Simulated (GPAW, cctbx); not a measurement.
# WSi2: what bonding does to one electron reflection, worked out

WSi2, I4/mmm (no. 139), a = 3.2324 Å, b = 3.2324 Å, c = 7.8761 Å, α = 90.00°, β = 90.00°, γ = 90.00°.

| atom | mult. | x | y | z |
| --- | --- | --- | --- | --- |
| W1 | 2 | 0 | 0 | 0 |
| Si1 | 4 | 0 | 0 | 0.3346 |

The start was typed in with rough parameters and relaxed.

A DFT run (GPAW, PBE, 450 eV, 8×8×8 k-points, Fermi–Dirac width 0.1 eV) gives the static X-ray structure factor of 004 as 98.079 e for the conventional cell; superposed free atoms give 98.580 e. **Problem.** Find the Fourier component V of the crystal potential and the two-beam extinction distance at 200 kV in both cases, then the holographic phase shift per nanometre.

## Step 1: Geometry

The cell volume is Ω = 82.29 Å³ and d(004) = 1.9690 Å, so g = 1/d = 0.5079 Å⁻¹.

## Step 2: The nuclei

Electrons feel nuclei as well as electrons, so the nuclear charges are summed with the same phases.

Phase sums Σ exp(2πi h·x), turned so that the total is real and positive: W +2.000, Si -2.112. Then F_Z = 74 × (+2.000) + 14 × (-2.112) = 118.43 e. The electron term has the same sign for this reflection.

## Step 3: Mott–Bethe

Poisson's equation, term by term, gives V = (e/4πε₀)(F_Z − F)/(πΩg²), with e/4πε₀ = 14.3996 V Å.

The prefactor is 14.3996 × 1.9690²/(π × 82.29) = 0.21594 V per electron. Free atoms: (118.43 − 98.580) × 0.21594 = 4.287 V. Crystal: (118.43 − 98.079) × 0.21594 = 4.395 V. F changes by -0.51 % and V by +2.5 %: the same 0.50 e is measured against F_Z − F = 19.9 e in place of F = 98.6 e.

## Step 4: Extinction distance

In the two-beam case ξ = 1/(λU) with U = 2γm₀eV/h², that is ξ = 150.41 V Å²/(γλV).

At 200 kV, λ = 0.02508 Å and γ = 1.3914. Free atoms: ξ = 1005 Å. Crystal: ξ = 981 Å. The thickness fringes go as sin²(πt/ξ), so the two patterns slip by a quarter of a period when t|1/ξ₁ − 1/ξ₀| = 1/4, at t ≈ 996 nm, thicker than usual samples. Thermal motion, absorption and many-beam coupling, left out here, change a real pattern.

## Step 5: Phase shift

A slab run (normal [001], unrelaxed) gives a mean inner potential of 24.51 V; free atoms give 27.77 V. The phase shift is φ = C_E V₀ t, with C_E = (2π/λE)(E + m₀c²)/(E + 2m₀c²).

C_E = 7.288 × 10⁻³ rad/(V nm). The shift is 0.1787 rad/nm in the crystal and 0.2024 rad/nm for free atoms. A sample 50 nm thick gives φ = 8.93 rad; read with the free-atom value it would seem 44.1 nm thick.

## Step 6: Answer

V(004) is 4.40 V against 4.29 V, and ξ is 981 against 1005 Å. The phase shift is 0.179 rad/nm, and free atoms would misjudge a thickness by -12 %. Limits: static atoms, two beams.

Measured cost of this study's runs, whether or not they are used above (Si2W), on shared hosts:

| program | run | level | atoms | k-mesh | cutoff | hardware | wall time |
| --- | --- | --- | --- | --- | --- | --- | --- |
| GPAW | relaxation | PBE | 3 | 8×8×8 | 570 eV | 4 MPI ranks of Arm Neoverse V2 | 25 s |
| GPAW | SCF and density | PBE | 3 | 8×8×8 | 450 eV | 4 MPI ranks of Arm Neoverse V2 | 8.7 s |
| cctbx | structure factors | – | – | – | – | 1 thread of Arm Neoverse V2 | 0.18 s |
| GPAW | slab of the crystal | PBE | – | 5×5×1 | 450 eV | 4 MPI ranks of Arm Neoverse V2 | 23 s |

Each time is that of one step. Some steps read the files of earlier runs, which need not all be listed here.
